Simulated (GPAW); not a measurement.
# Cr2N(OH)2 MXene monolayer in an electric field

Wanted: the out-of-plane polarisability of Cr2N(OH)2 MXene monolayer.

Calculated with GPAW 26.7.0; GPAW, PAW setups; layer in a repeated cell with vacuum, relaxation of atoms and in-plane cell, in the first sound run; inputs show where later runs differ.

Most raw output is cut from this account.

## (1) The starting structure

The cell holds 7 atoms: 2 H, 2 O, 2 Cr and 1 N. Cell: a = 2.764 Å, b = 2.764 Å, c = 22.244 Å, α = 90.0°, β = 90.0°, γ = 120.0°. Vacuum lies along c.

As a file:

```cif
data_structure
_symmetry_space_group_name_H-M 'P 1'
_symmetry_Int_Tables_number 1
_cell_length_a 2.7645
_cell_length_b 2.7645
_cell_length_c 22.2435
_cell_angle_alpha 90.000
_cell_angle_beta 90.000
_cell_angle_gamma 120.000
_cell_volume 147.22
loop_
_atom_site_label
_atom_site_type_symbol
_atom_site_fract_x
_atom_site_fract_y
_atom_site_fract_z
_atom_site_occupancy
H1 H 0.33333 0.66667 0.35966 1
O2 O 0.33333 0.66667 0.40371 1
Cr3 Cr 0.66667 0.33333 0.45096 1
N4 N 0.00000 0.00000 0.50000 1
Cr5 Cr 0.33333 0.66667 0.54904 1
O6 O 0.66667 0.33333 0.59628 1
H7 H 0.66667 0.33333 0.64034 1
```

## (2) Relaxation

The atoms are relaxed first, since the surface dipole, and with it the work function, follows the positions of the outer layers.

File run.py:

```python
import json
import numpy as np
from ase import Atoms
from ase.filters import FrechetCellFilter
from ase.optimize import BFGS
from gpaw import GPAW, PW

slab = Atoms(
    ['H', 'O', 'Cr', 'N', 'Cr', 'O', 'H'],
    positions=[
        [-0.00000, 1.59607, 8.00000],
        [-0.00000, 1.59607, 8.98000],
        [1.38224, 0.79804, 10.03094],
        [0.00000, 0.00000, 11.12173],
        [-0.00000, 1.59607, 12.21252],
        [1.38224, 0.79804, 13.26346],
        [1.38224, 0.79804, 14.24346]],
    cell=[[2.76448, 0.0, 0.0], [-1.38224, 2.39411, 0.0], [0.0, 0.0, 22.2435]],
    pbc=[True, True, True],
    magmoms=[0.0, 0.0, 2.0, 0.0, 2.0, 0.0, 0.0])

slab.calc = GPAW(mode=PW(600), xc='PBE', kpts={'size': (12, 12, 1), 'gamma': True},
                 occupations={'name': 'fermi-dirac', 'width': 0.05}, nbands='160%',
                 convergence={'density': 1e-05}, maxiter=200,
                 symmetry={'tolerance': 1e-3}, txt='slab.txt')
result = {}
# The in-plane cell is free; stress needs a cell that repeats along all three vectors
path = []
opt = BFGS(FrechetCellFilter(slab, mask=[1, 1, 0, 0, 0, 1]), maxstep=0.2)
opt.attach(lambda: path.append((slab.get_potential_energy(), slab.positions.tolist(), slab.get_forces().tolist())))
result['relaxed'] = bool(opt.run(fmax=0.02, steps=45))
result['path'] = path
result['cell'] = slab.cell.tolist()
print('in-plane lattice', slab.cell.cellpar().round(4)[[0, 1, 5]])
energy = slab.get_potential_energy()
fermi = slab.calc.get_fermi_level()
v = slab.calc.get_electrostatic_potential().mean((0, 1)) - fermi
n = slab.calc.get_pseudo_density().mean((0, 1))
L = slab.cell[2, 2]
z = np.arange(len(v)) * L / len(v)
low, high = slab.positions[:, 2].min(), slab.positions[:, 2].max()
below, above = np.interp([low - 5.8, high + 5.8], z, v)
slopes = [np.interp(x, z, np.gradient(v, z)) for x in (low - 5.8, high + 5.8)]
eps = np.array([[slab.calc.get_eigenvalues(k, s) for k in range(len(slab.calc.get_ibz_k_points()))]
                for s in range(slab.calc.get_number_of_spins())]) - fermi
top, bottom = eps[eps < 0].max(), eps[eps > 0].min()
dipole = slab.get_dipole_moment()[2]
print(f'energy {energy:.4f} eV, Fermi level {fermi:.4f} eV, dipole {dipole:.5f} e A')
print(f'potential 5.8 A off the faces, from the Fermi level: lower {below:.4f} eV, upper {above:.4f} eV')
print(f'slope of the potential there: lower {slopes[0]:.5f}, upper {slopes[1]:.5f} eV/A')
print(f'nearest levels on the mesh: {top:.4f} and {bottom:.4f} eV')
print('magnetic moment', round(slab.get_magnetic_moment(), 3))
result.update(energy=energy, fermi=fermi, dipole=dipole, below=below, above=above, slopes=slopes, edges=[top, bottom],
              z=z.tolist(), v=v.tolist(), n=n.tolist(), positions=slab.positions.tolist(),
              forces=slab.get_forces(apply_constraint=False).tolist(), moments=slab.get_magnetic_moments().tolist())
json.dump(result, open('result.json', 'w'))
```

Launch:

```console
> OMP_NUM_THREADS=1 OPENBLAS_NUM_THREADS=1 python run.py
```

Elapsed: 43 min, on 1 thread of Arm Neoverse V1, shared host; peak memory 0.77 GiB.

Numbers from this step:

* dipole along the normal: -3.09e-4 e·Å
* levels nearest the Fermi level on the mesh: -0.02382, 0.02320 eV from the Fermi level
* site moments: 0.004034, 0.01833, 2.542, -0.01900, 2.542, 0.01833, 0.004034 μB
* sum of the site moments: 5.110 μB

The electrostatic potential energy of an electron (without an applied field's), less the Fermi level, planar mean oscillates, so the rows of the table below give means over windows of 1.41 Å about each position, cut where the curve ends. Its maxima inside the range that stand out by 2 % of the span (Å: eV): 8.1: -0.405, 9.3: -6.64, 10.7: -7.58, 11.6: -7.58, 13.0: -6.63, 14.1: -0.396. Its minima: 7.8: -1.50, 8.8: -11.6, 10.0: -17.7, 11.1: -14.4, 12.3: -17.7, 13.4: -11.6, 14.5: -1.50.

The electrostatic potential energy of an electron (without an applied field's), less the Fermi level, planar mean by z; means over each step:

z (Å), electrostatic potential energy of an electron (without an applied field's), less the Fermi level, planar mean (eV) and a bar from the least value:
```
     0.70        2.1 ##############################
     2.11        2.1 ##############################
     3.52        2.1 ##############################
     4.93        2.0 ##############################
     6.34        1.6 #############################
     7.75       -0.6 ########################
     9.16       -9.8 ######
    10.57      -12.4 
    11.98      -12.6 
    13.39       -6.9 ############
    14.80        0.0 ##########################
    16.21        1.7 #############################
    17.62        2.0 ##############################
    19.03        2.1 ##############################
    20.44        2.1 ##############################
    21.85        2.1 ##############################
```

The pseudo valence density, planar mean oscillates, so the rows of the table below give means over windows of 1.15 Å about each position, cut where the curve ends. Its maxima inside the range that stand out by 2 % of the span (Å: e/Å³): 8.8: 1.00, 10.1: 0.625, 11.1: 0.775, 12.2: 0.625, 13.4: 1.00. Its minima: 9.5: 0.458, 10.4: 0.515, 11.8: 0.515, 12.7: 0.458.

Pseudo valence density, planar mean against z; means over each step:

| z (Å) | pseudo valence density, planar mean (e/Å³) |
| --- | --- |
| 2.88 | 5.7e-5 |
| 4.02 | 2.5e-4 |
| 5.17 | 9.9e-4 |
| 6.33 | 0.00454 |
| 7.47 | 0.0894 |
| 8.62 | 0.676 |
| 9.77 | 0.555 |
| 10.92 | 0.675 |
| 12.07 | 0.569 |
| 13.22 | 0.725 |
| 14.37 | 0.214 |
| 15.52 | 0.0110 |
| 16.67 | 0.00156 |
| 17.82 | 4.0e-4 |
| 18.97 | 9.5e-5 |

Site moment by atom:

| atom | site moment (μB) |
| --- | --- |
| H1 | 0.00 |
| O2 | 0.02 |
| Cr3 | 2.54 |
| N4 | -0.02 |
| Cr5 | 2.54 |
| O6 | 0.02 |
| H7 | 0.00 |

The relaxation lowered the energy of the cell by 2.06 eV (energies extrapolated to zero smearing; the optimiser's log prints free energies). The largest force left on a free atom is 0.0064 eV/Å.

## (3) The slab's potential

The work function is the vacuum plateau of the electrostatic potential less the Fermi level; a dipole layer lets the two faces have plateaus of their own.

This step: GPAW, PAW setups; slab in vacuum (GPAW 26.7.0).

The cell differs from the one that the last finished run ended in (c 22.244 → 22.593 Å).

File run.py:

```python
import json
import numpy as np
from ase import Atoms
from gpaw import GPAW, PW

slab = Atoms(
    ['H', 'O', 'Cr', 'N', 'Cr', 'O', 'H'],
    positions=[
        [-0.00000, 1.71641, 8.00000],
        [0.00000, 1.71641, 8.97563],
        [1.48646, 0.85821, 10.14681],
        [0.00000, -0.00000, 11.29657],
        [-0.00000, 1.71641, 12.44633],
        [1.48646, 0.85821, 13.61750],
        [1.48646, 0.85821, 14.59314]],
    cell=[[2.97292, -0.0, 0.0], [-1.48646, 2.57462, 0.0], [0.0, 0.0, 22.5931]],
    pbc=[True, True, False],
    magmoms=[0.0, 0.0, 2.0, 0.0, 2.0, 0.0, 0.0])

slab.calc = GPAW(mode=PW(500), xc='PBE', kpts={'size': (12, 12, 1), 'gamma': True},
                 occupations={'name': 'fermi-dirac', 'width': 0.05}, nbands='160%',
                 convergence={'density': 1e-05}, maxiter=200,
                 poissonsolver={'dipolelayer': 'xy'},
                 symmetry={'tolerance': 1e-3}, txt='slab.txt')
result = {}
energy = slab.get_potential_energy()
fermi = slab.calc.get_fermi_level()
v = slab.calc.get_electrostatic_potential().mean((0, 1)) - fermi
n = slab.calc.get_pseudo_density().mean((0, 1))
L = slab.cell[2, 2]
z = np.arange(len(v)) * L / len(v)
low, high = slab.positions[:, 2].min(), slab.positions[:, 2].max()
below, above = np.interp([low - 5.8, high + 5.8], z, v)
slopes = [np.interp(x, z, np.gradient(v, z)) for x in (low - 5.8, high + 5.8)]
eps = np.array([[slab.calc.get_eigenvalues(k, s) for k in range(len(slab.calc.get_ibz_k_points()))]
                for s in range(slab.calc.get_number_of_spins())]) - fermi
top, bottom = eps[eps < 0].max(), eps[eps > 0].min()
dipole = slab.get_dipole_moment()[2]
print(f'energy {energy:.4f} eV, Fermi level {fermi:.4f} eV, dipole {dipole:.5f} e A')
print(f'potential 5.8 A off the faces, from the Fermi level: lower {below:.4f} eV, upper {above:.4f} eV')
print(f'slope of the potential there: lower {slopes[0]:.5f}, upper {slopes[1]:.5f} eV/A')
print(f'nearest levels on the mesh: {top:.4f} and {bottom:.4f} eV')
print('magnetic moment', round(slab.get_magnetic_moment(), 3))
result.update(energy=energy, fermi=fermi, dipole=dipole, below=below, above=above, slopes=slopes, edges=[top, bottom],
              z=z.tolist(), v=v.tolist(), n=n.tolist(), positions=slab.positions.tolist(),
              forces=slab.get_forces(apply_constraint=False).tolist(), moments=slab.get_magnetic_moments().tolist())
json.dump(result, open('result.json', 'w'))
```

Wall time 2 min (1 thread); peak memory 0.31 GiB.

Numbers from this step:

```
dipole along the normal                    : 8.07e-4 e·Å
levels nearest the Fermi level on the mesh : -0.02220, 0.02058 eV from the Fermi level
upper work function                        : 2.079 eV
lower work function                        : 2.090 eV
site moments                               : 0.004050, 0.01823, 2.541, -0.01958, 2.541, 0.01823, 0.004050 μB
sum of the site moments                    : 5.107 μB
```

The electrostatic potential energy of an electron (without an applied field's), less the Fermi level, planar mean oscillates, so the rows of the table below give means over windows of 1.41 Å about each position, cut where the curve ends. Its maxima inside the range that stand out by 2 % of the span (Å: eV): 8.3: -0.406, 9.4: -6.58, 10.8: -7.60, 11.8: -7.60, 13.2: -6.59, 14.3: -0.417. Its minima: 8.0: -1.53, 9.0: -11.4, 10.2: -17.7, 11.3: -14.4, 12.4: -17.7, 13.6: -11.4, 14.6: -1.54.

Electrostatic potential energy of an electron (without an applied field's), less the Fermi level, planar mean against z; means over each step:

z (Å), electrostatic potential energy of an electron (without an applied field's), less the Fermi level, planar mean (eV) and a bar from the least value:
```
     0.70        2.1 ##############################
     2.11        2.1 ##############################
     3.52        2.1 ##############################
     4.93        2.0 ##############################
     6.34        1.7 #############################
     7.75       -0.2 #########################
     9.16       -8.1 #########
    10.57      -12.7 
    11.98      -12.7 
    13.39       -8.4 #########
    14.80       -0.3 #########################
    16.21        1.6 #############################
    17.62        2.0 ##############################
    19.03        2.1 ##############################
    20.44        2.1 ##############################
    21.85        2.1 ##############################
```

The pseudo valence density, planar mean oscillates, so the rows of the table below give means over windows of 1.13 Å about each position, cut where the curve ends. Its maxima inside the range that stand out by 2 % of the span (Å: e/Å³): 9.0: 0.996, 10.2: 0.636, 11.3: 0.771, 12.4: 0.636, 13.6: 0.996. Its minima: 9.6: 0.474, 10.5: 0.517, 12.0: 0.517, 13.0: 0.474.

Table of pseudo valence density, planar mean by z; means over each step:

z (Å), pseudo valence density, planar mean (e/Å³) and a bar:
```
     2.82      0.000 
     3.95      0.000 
     5.08      0.001 
     6.21      0.003 
     7.34      0.039 ##
     8.47      0.495 #######################
     9.60      0.630 ##############################
    10.73      0.626 ##############################
    11.86      0.625 ##############################
    12.99      0.632 ##############################
    14.12      0.490 #######################
    15.25      0.038 ##
    16.38      0.003 
    17.52      0.001 
    18.64      0.000 
    19.77      0.000
```

Force by atom:

| atom | x (eV/Å) | y (eV/Å) | z (eV/Å) | size |
| --- | --- | --- | --- | --- |
| H1 | 0.000 | 0.000 | -0.100 | 0.100 |
| O2 | 0.000 | 0.000 | 0.084 | 0.084 |
| Cr3 | 0.000 | 0.000 | -0.010 | 0.010 |
| N4 | 0.000 | 0.000 | 0.000 | 0.000 |
| Cr5 | 0.000 | 0.000 | 0.010 | 0.010 |
| O6 | 0.000 | 0.000 | -0.084 | 0.084 |
| H7 | 0.000 | 0.000 | 0.100 | 0.100 |

The potential is flat to 0.003 eV/Å where it is read, so the vacuum is wide enough.

## (4) Field on

A uniform field along the normal polarises the slab; the atoms stay fixed, so this is the electronic response alone.

run.py, as its differences from that of step 3:

```diff
@@ -4,2 +4,3 @@
 from gpaw import GPAW, PW
+from gpaw.external import ConstantElectricField
 
@@ -23,2 +24,3 @@
                  poissonsolver={'dipolelayer': 'xy'},
+                 external=ConstantElectricField(-0.2, [0, 0, 1]),
                  symmetry={'tolerance': 1e-3}, txt='slab.txt')
```

The job ended after 64 min (1 thread; peak memory 0.61 GiB).

The run stopped without converging, so none of its numbers is a property of the system.

## (5) In a field

run.py, as its differences from that of step 4:

```diff
@@ -24,3 +24,3 @@
                  poissonsolver={'dipolelayer': 'xy'},
-                 external=ConstantElectricField(-0.2, [0, 0, 1]),
+                 external=ConstantElectricField(-0.1, [0, 0, 1]),
                  symmetry={'tolerance': 1e-3}, txt='slab.txt')
```

It took 14 min on 1 thread; peak memory 0.65 GiB.

This step gave:

```yaml
dipole_along_the_normal: -0.05344 e·Å
levels_nearest_the_fermi_level_on_the_mesh: -0.02169, 0.02050 eV from the Fermi level
site_moments: 0.004084, 0.01835, 2.540, -0.01955, 2.541, 0.01807, 0.004005 μB
potential_below_the_slab_the_applied_field_s_own_ramp_left_out: 1.468 eV from the Fermi level
potential_above_the_slab_the_applied_field_s_own_ramp_left_out: 2.730 eV from the Fermi level
```

The electrostatic potential energy of an electron (without an applied field's), less the Fermi level, planar mean oscillates, so the rows of the table below give means over windows of 1.41 Å about each position, cut where the curve ends. Its maxima inside the range that stand out by 2 % of the span (Å: eV): 8.3: -0.735, 9.4: -6.78, 10.8: -7.65, 11.8: -7.55, 13.2: -6.39, 14.3: -0.0884, 22.0: 2.73. Its minima: 8.0: -1.90, 9.0: -11.7, 10.2: -17.8, 11.3: -14.4, 12.4: -17.5, 13.6: -11.2, 14.6: -1.18.

The electrostatic potential energy of an electron (without an applied field's), less the Fermi level, planar mean by z; means over each step:

| z (Å) | electrostatic potential energy of an electron (without an applied field's), less the Fermi level, planar mean (eV) |
| --- | --- |
| 0.70 | 1.55 |
| 2.11 | 1.47 |
| 3.52 | 1.46 |
| 4.93 | 1.42 |
| 6.34 | 1.14 |
| 7.75 | -0.601 |
| 9.16 | -8.33 |
| 10.57 | -12.7 |
| 11.98 | -12.6 |
| 13.39 | -8.19 |
| 14.80 | 0.112 |
| 16.21 | 2.19 |
| 17.62 | 2.62 |
| 19.03 | 2.71 |
| 20.44 | 2.73 |
| 21.85 | 2.68 |

Force by atom:

| atom | x (eV/Å) | y (eV/Å) | z (eV/Å) | size |
| --- | --- | --- | --- | --- |
| H1 | 0.000 | 0.000 | -0.087 | 0.087 |
| O2 | -0.001 | -0.002 | 0.056 | 0.056 |
| Cr3 | 0.000 | 0.001 | 0.009 | 0.009 |
| N4 | 0.000 | 0.000 | -0.011 | 0.011 |
| Cr5 | 0.000 | -0.001 | 0.029 | 0.029 |
| O6 | 0.001 | 0.002 | -0.110 | 0.110 |
| H7 | 0.000 | 0.000 | 0.112 | 0.112 |

The dipole is now -0.0534 e Å, against 8.1e-4 in the run without a field.

## (6) In a field

run.py, as its differences from that of step 5:

```diff
@@ -24,3 +24,3 @@
                  poissonsolver={'dipolelayer': 'xy'},
-                 external=ConstantElectricField(-0.1, [0, 0, 1]),
+                 external=ConstantElectricField(-0.05, [0, 0, 1]),
                  symmetry={'tolerance': 1e-3}, txt='slab.txt')
```

The job ended after 13 min (1 thread; peak memory 0.65 GiB).

## (7) Field on

run.py, as its differences from that of step 6:

```diff
@@ -24,3 +24,3 @@
                  poissonsolver={'dipolelayer': 'xy'},
-                 external=ConstantElectricField(-0.05, [0, 0, 1]),
+                 external=ConstantElectricField(0.05, [0, 0, 1]),
                  symmetry={'tolerance': 1e-3}, txt='slab.txt')
```

Elapsed: 13 min, on 1 thread; peak memory 0.65 GiB.

## (8) Field on

run.py, as its differences from that of step 7:

```diff
@@ -24,3 +24,3 @@
                  poissonsolver={'dipolelayer': 'xy'},
-                 external=ConstantElectricField(0.05, [0, 0, 1]),
+                 external=ConstantElectricField(0.1, [0, 0, 1]),
                  symmetry={'tolerance': 1e-3}, txt='slab.txt')
```

Elapsed: 14 min, on 1 thread; peak memory 0.65 GiB.

The dipole is now 0.0534 e Å, against 8.1e-4 in the run without a field.

## (9) In a field

run.py, as its differences from that of step 8:

```diff
@@ -24,3 +24,3 @@
                  poissonsolver={'dipolelayer': 'xy'},
-                 external=ConstantElectricField(0.1, [0, 0, 1]),
+                 external=ConstantElectricField(0.2, [0, 0, 1]),
                  symmetry={'tolerance': 1e-3}, txt='slab.txt')
```

Wall time 64 min (1 thread); peak memory 0.61 GiB.

(Continued in part 2 of 2.)

[Logs are printed without paths, hosts, clocks, repeated set-up lines and the standing remarks that a program may print on its own settings, such as how far it seeks lower states.]

[Hosts, paths, dates, database ids (printed as entryN), source tags and the programs' standing remarks are cut or masked in the printed files.]
